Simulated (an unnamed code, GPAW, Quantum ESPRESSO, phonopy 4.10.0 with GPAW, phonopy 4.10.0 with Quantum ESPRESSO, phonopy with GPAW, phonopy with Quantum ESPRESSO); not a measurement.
# BeSi3 (Pm-3m): converging finite-displacement phonons

Aim: how the phonons of BeSi3 (Pm-3m) from displaced cells move with one setting.

Main program and level: Quantum ESPRESSO 7.5; DFT LDA, plane waves, GBRV ultrasoft pseudopotentials (first level).

Report form: the programs' logs are mostly left out.

The structure was built from a prototype and need not be the compound's stable phase.

## 1. Set-up

It takes space group Pm-3m (No. 221, cubic). The conventional cell has a = 3.706 Å, b = 3.706 Å, c = 3.706 Å, α = 90.00°, β = 90.00°, γ = 90.00°. Be has 12 Si at 2.62 Å nearest. Nearest to Si lie 4 Be at 2.62 Å and 8 Si at 2.62 Å. Farther neighbours are not listed.

## 2. A first look

A cheap run with smearing and empty bands tells whether the crystal has a gap, which sets the smearing width and the k meshes later on.

This step: DFT LDA, scalar-relativistic, plane waves, PAW; PAW set soft_1 (unnamed code).

File input.yaml:

```yaml
crystal:
  lattice:
    - [3.70551891, 0.0, 0.0]
    - [0.0, 3.70551891, 0.0]
    - [0.0, 0.0, 3.70551891]
  atoms:
    - { symbol: Be, position: [0.0, 0.0, 0.0] }
    - { symbol: Si, position: [0.0, 0.5, 0.5] }
    - { symbol: Si, position: [0.5, 0.0, 0.5] }
    - { symbol: Si, position: [0.5, 0.5, 0.0] }
kpoints:
  mp_grid: { grid: [6, 6, 6] }
hamiltonian:
  xc: lda
  pseudopotentials: { kind: paw, paw: { folder: soft_1 }, xc_functional: pbe }
scf:
  occupations: { method: gaussian, width: 0.1 }
output:
  forces: true
  stress: true
  eigenvalues: true
```

On the command line:

```console
$ dft run input.yaml --threads 4 --pin off --max-ram 9216MiB --backend cpu --events-out ev --progress --plain --runs-dir out
```

Elapsed: 0.93 s, on 4 threads of Arm Neoverse V1, shared host; peak memory 0.26 GiB; 1.6 s of CPU time.

Worked out from the results:

| Item | Value |
| --- | --- |
| pressure | -3.172 GPa |
| volume per atom | 12.72 Å³ |
| gap on the k-mesh | 0 eV |

No gap opens on this mesh, so smearing is kept; the start stands at -3.2 GPa.

## 3. Relaxing the cell, Quantum ESPRESSO LDA

A level has its own equilibrium cell, which is sought here; levels that aren't relaxed below take the first one's cell. Plane waves with GBRV ultrasoft potentials: the basis doesn't move with the atoms and converges with the cutoff.

This step: DFT LDA, plane waves, GBRV ultrasoft pseudopotentials (Quantum ESPRESSO 7.5).

File relax.py:

```python
import os
import numpy as np
from ase.io import read, write
from ase.calculators.espresso import Espresso, EspressoProfile
from ase.constraints import FixSymmetry
from ase.optimize import BFGS
from ase.filters import FrechetCellFilter

def calculator(label):
    return Espresso(profile=EspressoProfile(command='mpirun -n 4 pw.x -nk 4', pseudo_dir=os.path.abspath('pseudo')), directory=label,
                    pseudopotentials={'Be': 'Be.upf', 'Si': 'Si.upf'}, kpts=(12, 12, 12),
                    input_data=dict(ecutwfc=61.0, ecutrho=366.0, occupations='smearing', smearing='fd', degauss=0.00735, conv_thr=1e-10,
                                    mixing_beta=0.7, electron_maxstep=200, tprnfor=True, tstress=True, disk_io='none'))

atoms = read('POSCAR')
atoms.set_constraint(FixSymmetry(atoms, symprec=1e-3))
atoms.calc = calculator('relax')
opt = BFGS(FrechetCellFilter(atoms), trajectory='relax.traj')
if not opt.run(fmax=0.002, steps=80):
    raise RuntimeError('relaxation not converged')
print('cell', atoms.cell.cellpar().round(4), 'volume per atom', round(atoms.get_volume() / len(atoms), 4))
```

File POSCAR:

```
Be Si
 1.0000000000000000
     3.7055189099999999    0.0000000000000000    0.0000000000000000
     0.0000000000000000    3.7055189099999999    0.0000000000000000
     0.0000000000000000    0.0000000000000000    3.7055189099999999
 Be  Si 
   1   3
Direct
  0.0000000000000000  0.0000000000000000  0.0000000000000000
  0.0000000000000000  0.5000000000000000  0.5000000000000000
  0.5000000000000000  0.0000000000000000  0.5000000000000000
  0.5000000000000000  0.5000000000000000  0.0000000000000000
```

On the command line:

```console
$ python relax.py
```

The steps of the relaxation:

```
step  energy less that of the first step (eV)  volume (Å³)
   1                                   0.0000        50.88
   2                                  -0.0026        50.74
   3                                  -0.0168        49.16
   4                                  -0.0168        49.21
```

```
conventional cell, symmetrised  before  after  change
                         a (Å)   3.706  3.665  -1.1 %
                         b (Å)   3.706  3.665  -1.1 %
                         c (Å)   3.706  3.665  -1.1 %
              volume (Å³/atom)   12.72  12.30  -3.3 %
```

Final coordinates:

```
CELL_PARAMETERS angstrom
3.66463 0.00000 0.00000
0.00000 3.66463 0.00000
0.00000 0.00000 3.66463
ATOMIC_POSITIONS crystal
Be 0.00000 0.00000 0.00000
Si 0.00000 0.50000 0.50000
Si 0.50000 0.00000 0.50000
Si 0.50000 0.50000 0.00000
```

Numbers from this step:

```
volume per atom : 12.30 Å³
```

The cutoff is raised for this step, since the stress converges more slowly than the forces and a low one would shrink the cell.

## 4. Forces on displaced atoms, Quantum ESPRESSO LDA (own cell)

At the zone centre all cells move alike, so single atoms of the unit cell are moved, by 0.02 Å along the few directions that symmetry leaves unlike. A plane-wave run of another program serves as the yardstick of the series.

File forces.py:

```python
import os
import numpy as np
from ase.io import read, write
from ase.calculators.espresso import Espresso, EspressoProfile
from glob import glob

def calculator(label):
    return Espresso(profile=EspressoProfile(command='mpirun -n 4 pw.x -nk 4', pseudo_dir=os.path.abspath('pseudo')), directory=label,
                    pseudopotentials={'Be': 'Be.upf', 'Si': 'Si.upf'}, kpts=(12, 12, 12),
                    input_data=dict(ecutwfc=45.0, ecutrho=270.0, occupations='smearing', smearing='fd', degauss=0.00735, conv_thr=1e-10,
                                    mixing_beta=0.7, electron_maxstep=200, tprnfor=True, tstress=False, disk_io='none'))

forces = []
for name in sorted(glob('POSCAR-*')):
    atoms = read(name, format='vasp')
    atoms.calc = calculator(name.replace('POSCAR', 'disp'))
    forces.append(atoms.get_forces())
    print(name, 'energy', round(atoms.get_potential_energy(), 6), 'eV  largest force', round(float(abs(forces[-1]).max()), 5), 'eV/A', flush=True)
np.save('forces.npy', np.array(forces))
```

File POSCAR:

```
Be Si
 1.0000000000000000
     3.6646320999999995    0.0000000000000000    0.0000000000000000
     0.0000000000000000    3.6646320999999995    0.0000000000000000
     0.0000000000000000    0.0000000000000000    3.6646320999999995
 Be  Si 
   1   3
Direct
  0.0000000000000000  0.0000000000000000  0.0000000000000000
  0.0000000000000000  0.5000000000000000  0.5000000000000000
  0.5000000000000000  0.0000000000000000  0.5000000000000000
  0.5000000000000000  0.5000000000000000  0.0000000000000000
```

File displace.py:

```python
import phonopy
from phonopy.interface.calculator import read_crystal_structure, write_supercells_with_displacements

cell, info = read_crystal_structure('POSCAR', interface_mode='vasp')
ph = phonopy.Phonopy(cell, supercell_matrix=[1, 1, 1], primitive_matrix='P')
ph.generate_displacements(distance=0.02)
write_supercells_with_displacements('vasp', ph.supercell, ph.supercells_with_displacements)
ph.save('phonopy_disp.yaml')
print(len(ph.supercells_with_displacements), 'displaced supercells of', len(ph.supercell), 'atoms')
```

On the command line:

```console
$ python displace.py
$ python forces.py
```

The largest force components lie between 0.046 and 0.067 eV/Å. The forces are taken at 45 Ry, well under the cutoff of the relaxation, so they carry a larger basis error.

## 5. From forces to phonons, Quantum ESPRESSO LDA (own cell)

Forces over shifts give the constants, symmetry fills in the rest, and the drift of the forces is removed so that the acoustic modes vanish at Γ.

File phonons.py:

```python
import numpy as np
import phonopy

ph = phonopy.load('phonopy_disp.yaml', produce_fc=False, is_nac=False)
f = np.load('forces.npy')
ph.forces = f - f.mean(axis=1, keepdims=True)
ph.produce_force_constants()
ph.symmetrize_force_constants()
ph.run_qpoints([[0, 0, 0]])
print('THz', np.round(ph.qpoints.frequencies[0], 3))
ph.set_irreps([0, 0, 0], degeneracy_tolerance=0.05)
ph.show_irreps()
```

On the command line:

```console
$ python phonons.py
```

Worked out from the results:

```yaml
highest_optical_zone_centre_mode_no_lo_to_term: 347.9 cm⁻¹
lowest_optical_zone_centre_mode: -106.8 cm⁻¹
```

No LO-TO term; unit eigenvectors of the mass-weighted matrix. The modes at Γ (shares of kinetic energy by element, %) (negative means imaginary):

```
mode  frequency (cm⁻¹)  symmetry  Be %  Si %
   1            -106.8       T1u    71    29
   2            -106.8       T1u    71    29
   3            -106.8       T1u    71    29
   4             -55.1       T2u     0   100
   5             -55.1       T2u     0   100
   6             -55.1       T2u     0   100
   7               0.0       T1u    10    90
   8               0.0       T1u    10    90
   9               0.0       T1u    10    90
  10             347.9       T1u    20    80
  11             347.9       T1u    20    80
  12             347.9       T1u    20    80
```

Displacements in mode 2 (-106.8 cm⁻¹), the largest set to 1:
```
Be1  0.02  0.10  1.00
Si2 -0.01  0.00  0.02
Si3  0.00 -0.03  0.02
Si4  0.00  0.00 -0.36
```

Displacements in mode 12 (347.9 cm⁻¹), the largest set to 1:
```
Be1  0.00  0.01  1.00
Si2  0.00  0.00 -0.57
Si3  0.00  0.01 -0.57
Si4  0.00  0.00  0.81
```

The lowest optical mode at Γ is imaginary, 107i cm⁻¹.

## 6. Displaced cells, cutoff 800 eV

The cutoff sets the plane-wave basis or, with atomic orbitals, the real-space grid on which the energy ripples as atoms move; second derivatives magnify both errors, so it is scanned. Plane waves don't move with the atoms and converge with the cutoff; the PAW setups add fixed atomic parts.

This step: DFT LDA, scalar-relativistic, plane waves, GPAW PAW setups (GPAW 26.7.0).

File forces.py:

```python
import os
import numpy as np
from ase.io import read, write
from gpaw import GPAW, PW, FermiDirac
from glob import glob
from ase.parallel import parprint, world

def calculator(label):
    return GPAW(mode=PW(800), xc='LDA', kpts={'size': (12, 12, 12), 'gamma': True}, occupations=FermiDirac(0.1),
                convergence={'forces': 1e-4, 'density': 1e-7}, maxiter=200, txt=label + '.txt')

forces = []
for name in sorted(glob('POSCAR-*')):
    atoms = read(name, format='vasp')
    atoms.calc = calculator(name.replace('POSCAR', 'disp'))
    forces.append(atoms.get_forces())
    parprint(name, 'energy', round(atoms.get_potential_energy(), 6), 'eV  largest force', round(float(abs(forces[-1]).max()), 5), 'eV/A', flush=True)
if world.rank == 0:
    np.save('forces.npy', np.array(forces))
```

POSCAR is that of step 4.

displace.py is that of step 4.

On the command line:

```console
$ python displace.py
$ mpirun -n 4 gpaw python forces.py
```

The largest force components lie between 0.047 and 0.068 eV/Å.

## 7. From forces to phonons, cutoff 800 eV

phonons.py is that of step 5.

On the command line:

```console
$ python phonons.py
```

The highest optical mode goes from 348 cm⁻¹ in the first run to 351 cm⁻¹ in the same cell.

## 8. Side by side: Quantum ESPRESSO LDA GBRV ultrasoft 45 (own cell) and GPAW LDA 800

Both runs label their modes, so like is set beside like.

Numbers from this step:

```
root-mean-square difference : 2.83 cm⁻¹
largest difference          : 3.6 cm⁻¹
```

Optical modes, paired by symmetry label. Frequencies side by side, by row:

```
q (reciprocal lattice)  mode  Quantum ESPRESSO LDA GBRV ultrasoft 45 (own cell) (cm⁻¹)  GPAW LDA 800 (cm⁻¹)
                 0 0 0     1                                                    -106.8               -103.5
                 0 0 0     2                                                    -106.8               -103.5
                 0 0 0     3                                                    -106.8               -103.5
                 0 0 0     4                                                    -55.14               -54.37
                 0 0 0     5                                                    -55.14               -54.37
                 0 0 0     6                                                    -55.14               -54.37
                 0 0 0    10                                                     347.9                351.4
                 0 0 0    11                                                     347.9                351.4
                 0 0 0    12                                                     347.9                351.4
```

The largest difference on the solved modes is 3.6 cm⁻¹, 1.0 % of the first level's highest frequency, on a mode that goes from 348 to 351 cm⁻¹.

## 9. Displaced cells, cutoff 200 eV

Changes to forces.py since step 6:

```diff
@@ -8,3 +8,3 @@
 def calculator(label):
-    return GPAW(mode=PW(800), xc='LDA', kpts={'size': (12, 12, 12), 'gamma': True}, occupations=FermiDirac(0.1),
+    return GPAW(mode=PW(200), xc='LDA', kpts={'size': (12, 12, 12), 'gamma': True}, occupations=FermiDirac(0.1),
                 convergence={'forces': 1e-4, 'density': 1e-7}, maxiter=200, txt=label + '.txt')
```

POSCAR is that of step 6.

displace.py is that of step 6.

On the command line:

```console
$ python displace.py
$ mpirun -n 4 gpaw python forces.py
```

The largest force components lie between 0.047 and 0.069 eV/Å.

## 10. Force constants by phonopy, cutoff 200 eV

phonons.py is that of step 7.

On the command line:

```console
$ python phonons.py
```

The highest optical mode goes from 347.9 cm⁻¹ in the first run to 350.7 cm⁻¹ in the same cell.

## 11. Side by side: Quantum ESPRESSO LDA GBRV ultrasoft 45 (own cell) and GPAW LDA 200

Modes are paired by rank here, not by symmetry.

Numbers from this step:

- root-mean-square difference: 2.36 cm⁻¹
- largest difference: 2.91 cm⁻¹

Mode numbers are those of the first run; the acoustic modes at Γ are left out. Frequencies side by side, by row:

```
q (reciprocal lattice)  mode  Quantum ESPRESSO LDA GBRV ultrasoft 45 (own cell) (cm⁻¹)  GPAW LDA 200 (cm⁻¹)
                 0 0 0     1                                                    -106.8               -109.7
                 0 0 0     2                                                    -106.8               -109.7
                 0 0 0     3                                                    -106.8               -109.7
                 0 0 0     4                                                    -55.14               -55.04
                 0 0 0     5                                                    -55.14               -55.04
                 0 0 0     6                                                    -55.14               -55.04
                 0 0 0    10                                                     347.9                350.7
                 0 0 0    11                                                     347.9                350.7
                 0 0 0    12                                                     347.9                350.7
```

The largest difference on the solved modes is 2.9 cm⁻¹, 0.84 % of the first level's highest frequency.

## 12. Displaced cells, cutoff 300 eV

Changes to forces.py since step 9:

```diff
@@ -8,3 +8,3 @@
 def calculator(label):
-    return GPAW(mode=PW(200), xc='LDA', kpts={'size': (12, 12, 12), 'gamma': True}, occupations=FermiDirac(0.1),
+    return GPAW(mode=PW(300), xc='LDA', kpts={'size': (12, 12, 12), 'gamma': True}, occupations=FermiDirac(0.1),
                 convergence={'forces': 1e-4, 'density': 1e-7}, maxiter=200, txt=label + '.txt')
```

POSCAR is that of step 9.

displace.py is that of step 9.

On the command line:

```console
$ python displace.py
$ mpirun -n 4 gpaw python forces.py
```

The largest force components lie between 0.047 and 0.068 eV/Å.

## 13. Force constants by phonopy, cutoff 300 eV

phonons.py is that of step 10.

On the command line:

```console
$ python phonons.py
```

The highest optical mode goes from 348 cm⁻¹ in the first run to 352 cm⁻¹ in the same cell.

## 14. Side by side: Quantum ESPRESSO LDA GBRV ultrasoft 45 (own cell) and GPAW LDA 300

Numbers from this step:

| Quantity | Value |
| --- | --- |
| root-mean-square difference | 3.21 cm⁻¹ |
| largest difference | 3.89 cm⁻¹ |

Optical modes, paired by symmetry label. Frequencies side by side, by row:

```
q (reciprocal lattice)  mode  Quantum ESPRESSO LDA GBRV ultrasoft 45 (own cell) (cm⁻¹)  GPAW LDA 300 (cm⁻¹)
                 0 0 0     1                                                    -106.8               -102.9
                 0 0 0     2                                                    -106.8               -102.9
                 0 0 0     3                                                    -106.8               -102.9
                 0 0 0     4                                                    -55.14                -54.1
                 0 0 0     5                                                    -55.14                -54.1
                 0 0 0     6                                                    -55.14                -54.1
                 0 0 0    10                                                     347.9                351.7
                 0 0 0    11                                                     347.9                351.7
                 0 0 0    12                                                     347.9                351.7
```

The largest difference on the solved modes is 3.9 cm⁻¹, 1.1 % of the first level's highest frequency, on a mode that goes from 107i to 103i cm⁻¹.

## 15. Displaced cells, cutoff 400 eV

Changes to forces.py since step 12:

```diff
@@ -8,3 +8,3 @@
 def calculator(label):
-    return GPAW(mode=PW(300), xc='LDA', kpts={'size': (12, 12, 12), 'gamma': True}, occupations=FermiDirac(0.1),
+    return GPAW(mode=PW(400), xc='LDA', kpts={'size': (12, 12, 12), 'gamma': True}, occupations=FermiDirac(0.1),
                 convergence={'forces': 1e-4, 'density': 1e-7}, maxiter=200, txt=label + '.txt')
```

POSCAR is that of step 12.

displace.py is that of step 12.

On the command line:

```console
$ python displace.py
$ mpirun -n 4 gpaw python forces.py
```

The largest force components lie between 0.047 and 0.068 eV/Å.

## 16. From forces to phonons, cutoff 400 eV

phonons.py is that of step 13.

On the command line:

```console
$ python phonons.py
```

The highest optical mode goes from 348 cm⁻¹ in the first run to 352 cm⁻¹ in the same cell.

## 17. Side by side: Quantum ESPRESSO LDA GBRV ultrasoft 45 (own cell) and GPAW LDA 400

Numbers from this step:

| Item | Value |
| --- | --- |
| root-mean-square difference | 3 cm⁻¹ |
| largest difference | 3.67 cm⁻¹ |

Optical modes, paired by symmetry label. Frequencies side by side, by row:

```
q (reciprocal lattice)  mode  Quantum ESPRESSO LDA GBRV ultrasoft 45 (own cell) (cm⁻¹)  GPAW LDA 400 (cm⁻¹)
                 0 0 0     1                                                    -106.8               -103.2
                 0 0 0     2                                                    -106.8               -103.2
                 0 0 0     3                                                    -106.8               -103.2
                 0 0 0     4                                                    -55.14               -54.26
                 0 0 0     5                                                    -55.14               -54.26
                 0 0 0     6                                                    -55.14               -54.26
                 0 0 0    10                                                     347.9                351.5
                 0 0 0    11                                                     347.9                351.5
                 0 0 0    12                                                     347.9                351.5
```

The largest difference on the solved modes is 3.7 cm⁻¹, 1.1 % of the first level's highest frequency, on a mode that goes from 348 to 352 cm⁻¹.

(Part 1 of 2 ends here.)

[Host names and launcher messages were left out of these logs when they were recorded.]

[Logs are printed without paths, hosts, clocks, repeated set-up lines and the standing remarks that a program may print on its own settings, such as how far it seeks lower states.]

[Hosts, paths, dates, database ids (printed as entryN), source tags and the programs' standing remarks are cut or masked in the printed files.]
